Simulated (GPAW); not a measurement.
# 1T-HgBr2 monolayer: work function by functional and basis, part 2 of 2

How far do functional and basis move the work function of 1T-HgBr2 monolayer? Where a layer proves gapped, the work function hangs on where the smearing puts the Fermi level, and the band edges take its place.

GPAW 26.7.0; GPAW, PAW setups; layer in a repeated cell with vacuum, relaxation of atoms and in-plane cell (the session's first sound run).

So far, upper work function (eV): step 3 (plane waves, PBE) 5.92; step 4 (revPBE) 5.79; step 5 (RPBE) 5.75; step 6 (LDA) 6.23.

## Step 7: OptPBE vdW: xc = "optPBE-vdW"

The same geometry under optPBE-vdW, to see how far the functional moves the levels against the vacuum (the van der Waals functionals take revPBE setups).

run.py

```python
import json
import numpy as np
from ase import Atoms
from gpaw import GPAW, PW

slab = Atoms(
    ['Br', 'Hg', 'Br'],
    positions=[
        [2.07273, 1.19669, 7.00000],
        [-0.00000, -0.00000, 8.58559],
        [0.00000, 2.39339, 10.17117]],
    cell=[[4.14546, -0.0, 0.0], [-2.07273, 3.59007, 0.0], [0.0, 0.0, 17.1712]],
    pbc=[True, True, False])

slab.calc = GPAW(mode=PW(400), xc='optPBE-vdW', kpts={'size': (9, 9, 1), 'gamma': True},
                 occupations={'name': 'fermi-dirac', 'width': 0.05}, nbands='160%',
                 convergence={'density': 1e-05}, maxiter=200,
                 poissonsolver={'dipolelayer': 'xy'},
                 symmetry={'tolerance': 1e-3}, txt='slab.txt')
result = {}
energy = slab.get_potential_energy()
fermi = slab.calc.get_fermi_level()
v = slab.calc.get_electrostatic_potential().mean((0, 1)) - fermi
n = slab.calc.get_pseudo_density().mean((0, 1))
L = slab.cell[2, 2]
z = np.arange(len(v)) * L / len(v)
low, high = slab.positions[:, 2].min(), slab.positions[:, 2].max()
below, above = np.interp([low - 4.8, high + 4.8], z, v)
slopes = [np.interp(x, z, np.gradient(v, z)) for x in (low - 4.8, high + 4.8)]
eps = np.array([[slab.calc.get_eigenvalues(k, s) for k in range(len(slab.calc.get_ibz_k_points()))]
                for s in range(slab.calc.get_number_of_spins())]) - fermi
top, bottom = eps[eps < 0].max(), eps[eps > 0].min()
dipole = slab.get_dipole_moment()[2]
print(f'energy {energy:.4f} eV, Fermi level {fermi:.4f} eV, dipole {dipole:.5f} e A')
print(f'potential 4.8 A off the faces, from the Fermi level: lower {below:.4f} eV, upper {above:.4f} eV')
print(f'slope of the potential there: lower {slopes[0]:.5f}, upper {slopes[1]:.5f} eV/A')
print(f'nearest levels on the mesh: {top:.4f} and {bottom:.4f} eV')
print('magnetic moment', round(slab.get_magnetic_moment(), 3))
result.update(energy=energy, fermi=fermi, dipole=dipole, below=below, above=above, slopes=slopes, edges=[top, bottom],
              z=z.tolist(), v=v.tolist(), n=n.tolist(), positions=slab.positions.tolist(),
              forces=slab.get_forces(apply_constraint=False).tolist(), moments=slab.get_magnetic_moments().tolist())
json.dump(result, open('result.json', 'w'))
```

Started as:

```sh
$ OMP_NUM_THREADS=1 OPENBLAS_NUM_THREADS=1 python run.py
```

The job ended after 67 s (1 thread of Arm Neoverse N1, shared host; peak memory 0.37 GiB).

This step gave:

| Quantity | Value |
| --- | --- |
| dipole along the normal | -3.09e-4 e·Å |
| levels nearest the Fermi level on the mesh | -1.114, 0.9874 eV from the Fermi level |
| upper work function | 6.162 eV |
| lower work function | 6.158 eV |
| upper ionisation energy | 7.276 eV |

The electrostatic potential energy of an electron (without an applied field's), less the Fermi level, planar mean by z:

z (Å), electrostatic potential energy of an electron (without an applied field's), less the Fermi level, planar mean (eV) and a bar from the least value:
```
        0        6.2 ##############################
        1        6.2 ##############################
        2        6.2 ##############################
        3        6.2 ##############################
        4        6.2 ##############################
        5        6.1 ##############################
        6        4.5 ###########################
        7       -8.8 
        8       -3.1 ###########
        9       -5.5 #######
       10       -7.9 ##
       11        3.3 ########################
       12        6.0 ##############################
       13        6.2 ##############################
       14        6.2 ##############################
       15        6.2 ##############################
       16        6.2 ##############################
       17        6.2 ##############################
```

The highest filled level lies 1.11 eV under the Fermi level, so the ionisation energy from the upper face is 6.162 + 1.11 = 7.276 eV, against 7.054 eV in the base run.

## Step 8: Self-consistent run: xc = "vdW-DF2"

The same geometry under vdW-DF2, to see how far the functional moves the levels against the vacuum (the van der Waals functionals take revPBE setups).

run.py, as its differences from that of step 7:

```diff
@@ -14,3 +14,3 @@
 
-slab.calc = GPAW(mode=PW(400), xc='optPBE-vdW', kpts={'size': (9, 9, 1), 'gamma': True},
+slab.calc = GPAW(mode=PW(400), xc='vdW-DF2', kpts={'size': (9, 9, 1), 'gamma': True},
                  occupations={'name': 'fermi-dirac', 'width': 0.05}, nbands='160%',
```

Run time: 60 s. Hardware: 1 thread; peak memory 0.37 GiB.

Numbers from this step:

```
dipole along the normal                    : -3.10e-4 e·Å
levels nearest the Fermi level on the mesh : -1.009, 0.9327 eV from the Fermi level
upper work function                        : 6.377 eV
lower work function                        : 6.373 eV
upper ionisation energy                    : 7.385 eV
```

The highest filled level lies 1.01 eV under the Fermi level, so the ionisation energy from the upper face is 6.377 + 1.01 = 7.385 eV, against 7.054 eV in the base run.

## Step 9: Real-space grid: mode = "fd"

A real-space grid is a second complete basis, so it checks the plane-wave result.

run.py, as its differences from that of step 8:

```diff
@@ -3,3 +3,3 @@
 from ase import Atoms
-from gpaw import GPAW, PW
+from gpaw import GPAW
 
@@ -14,3 +14,3 @@
 
-slab.calc = GPAW(mode=PW(400), xc='vdW-DF2', kpts={'size': (9, 9, 1), 'gamma': True},
+slab.calc = GPAW(mode='fd', h=0.18, xc='PBE', kpts={'size': (9, 9, 1), 'gamma': True},
                  occupations={'name': 'fermi-dirac', 'width': 0.05}, nbands='160%',
```

It took 2.8 min on 1 thread; peak memory 0.5 GiB.

Numbers from this step:

* dipole along the normal: -2.85e-4 e·Å
* levels nearest the Fermi level on the mesh: -1.108, 1.008 eV from the Fermi level
* upper work function: 5.945 eV
* lower work function: 5.941 eV
* upper ionisation energy: 7.053 eV

Table of electrostatic potential energy of an electron (without an applied field's), less the Fermi level, planar mean by z:

```csv
z (Å),"electrostatic potential energy of an electron (without an applied field's), less the Fermi level, planar mean (eV)"
0,5.94
1,5.94
2,5.94
3,5.94
4,5.94
5,5.87
6,4.32
7,-8.92
8,-3.13
9,-5.52
10,-8.01
11,3.19
12,5.83
13,5.94
14,5.94
15,5.94
16,5.94
17,5.94
```

The highest filled level lies 1.11 eV under the Fermi level, so the ionisation energy from the upper face is 5.945 + 1.11 = 7.053 eV, against 7.054 eV in the base run.

## Step 10: Atomic orbitals: mode = "lcao"

Atom-centred orbitals end a few angstrom from the surface, which tests how much the density's tail matters.

run.py, as its differences from that of step 9:

```diff
@@ -14,4 +14,4 @@
 
-slab.calc = GPAW(mode='fd', h=0.18, xc='PBE', kpts={'size': (9, 9, 1), 'gamma': True},
-                 occupations={'name': 'fermi-dirac', 'width': 0.05}, nbands='160%',
+slab.calc = GPAW(mode='lcao', basis='dzp', h=0.18, xc='PBE', kpts={'size': (9, 9, 1), 'gamma': True},
+                 occupations={'name': 'fermi-dirac', 'width': 0.05}, nbands='120%',
                  convergence={'density': 1e-05}, maxiter=200,
```

It took 40 s on 1 thread; peak memory 0.27 GiB.

This step gave:

- dipole along the normal: -2.86e-4 e·Å
- levels nearest the Fermi level on the mesh: -1.207, 0.9748 eV from the Fermi level
- upper work function: 5.706 eV
- lower work function: 5.702 eV
- upper ionisation energy: 6.913 eV

The highest filled level lies 1.21 eV under the Fermi level, so the ionisation energy from the upper face is 5.706 + 1.21 = 6.913 eV, against 7.054 eV in the base run.

## Step 11: Cost and result by level

Times are for 1 thread of Arm Neoverse N1, shared host. Results by setting:

```csv
no.,run,upper ionisation energy (eV),time,memory (GiB)
1,pw,7.054,50 s,0.2
2,revPBE,6.982,49 s,0.2
3,RPBE,6.993,50 s,0.2
4,LDA,7.249,47 s,0.2
5,optPBE vdW,7.276,67 s,0.37
6,vdW DF2,7.385,60 s,0.37
7,fd,7.053,2.8 min,0.5
8,lcao,6.913,40 s,0.27
```

## Step 12: Side by side

Results and costs are gathered.

This step: comparison of work functions, dipole and cost (GPAW 26.7.0).

Ladder, by row:

```csv
step,code,"work function, upper (eV)","work function, lower (eV)",dipole (e Å),wall time (s),peak memory (GiB),threads
pw,GPAW,5.925,5.921,-3.10e-4,49.87,0.2,1
revPBE,GPAW,5.791,5.787,-3.10e-4,49.25,0.2,1
RPBE,GPAW,5.751,5.747,-3.09e-4,49.87,0.2,1
LDA,GPAW,6.232,6.229,-3.10e-4,46.75,0.2,1
optPBE-vdW,GPAW,6.162,6.158,-3.09e-4,67.4,0.37,1
vdW-DF2,GPAW,6.377,6.373,-3.10e-4,59.67,0.37,1
fd,GPAW,5.945,5.941,-2.85e-4,167.4,0.5,1
lcao,GPAW,5.706,5.702,-2.86e-4,39.97,0.27,1
```

## Step 13: Results

```json
{
 "work function, both faces (Fermi level placed in the gap by the smearing)": "5.92 eV",
 "ionisation energy from the upper face (highest filled level on the mesh)": "7.05 eV",
 "electron affinity from the upper face (lowest empty Kohn-Sham level on the mesh)": "4.94 eV",
 "dipole along the normal": "-3.1e-4 e Å"
}
```

With plane waves and PBE the ionisation energy from the upper face is 7.05 eV and the Kohn-Sham electron affinity 4.94 eV. The levels nearest the Fermi level on the mesh lie 2.11 eV apart, so the slab is gapped there: the smearing puts the Fermi level inside the gap, and from either face the ionisation energy is the work function plus 1.1 eV. Both are Kohn-Sham levels on the mesh, and semilocal gaps are too small, so the affinity tends to come out too large and the ionisation energy too small. Work functions of a gapped slab move with the place of the Fermi level in the gap; over the runs without a planted fault the highest filled level on the mesh lies 6.91 (lcao) to 7.39 eV (vdW-DF2) under the upper vacuum level. The starting lattice was a guess from atomic radii; the relaxation moved it by 20 %. With elements this heavy, spin-orbit coupling can move band edges by tenths of an eV. The small printed dipole stands for a step of 3.8 meV from the lower to the upper face, and the probes find 3.7 meV; values this small are near the numerical noise of both. The layer's cell and atoms come from the relaxation; spin-orbit coupling and temperature are left out.

[Logs are printed without paths, hosts, clocks, repeated set-up lines and the standing remarks that a program may print on its own settings, such as how far it seeks lower states.]

[Hosts, paths, dates, database ids (printed as entryN), source tags and the programs' standing remarks are cut or masked in the printed files.]
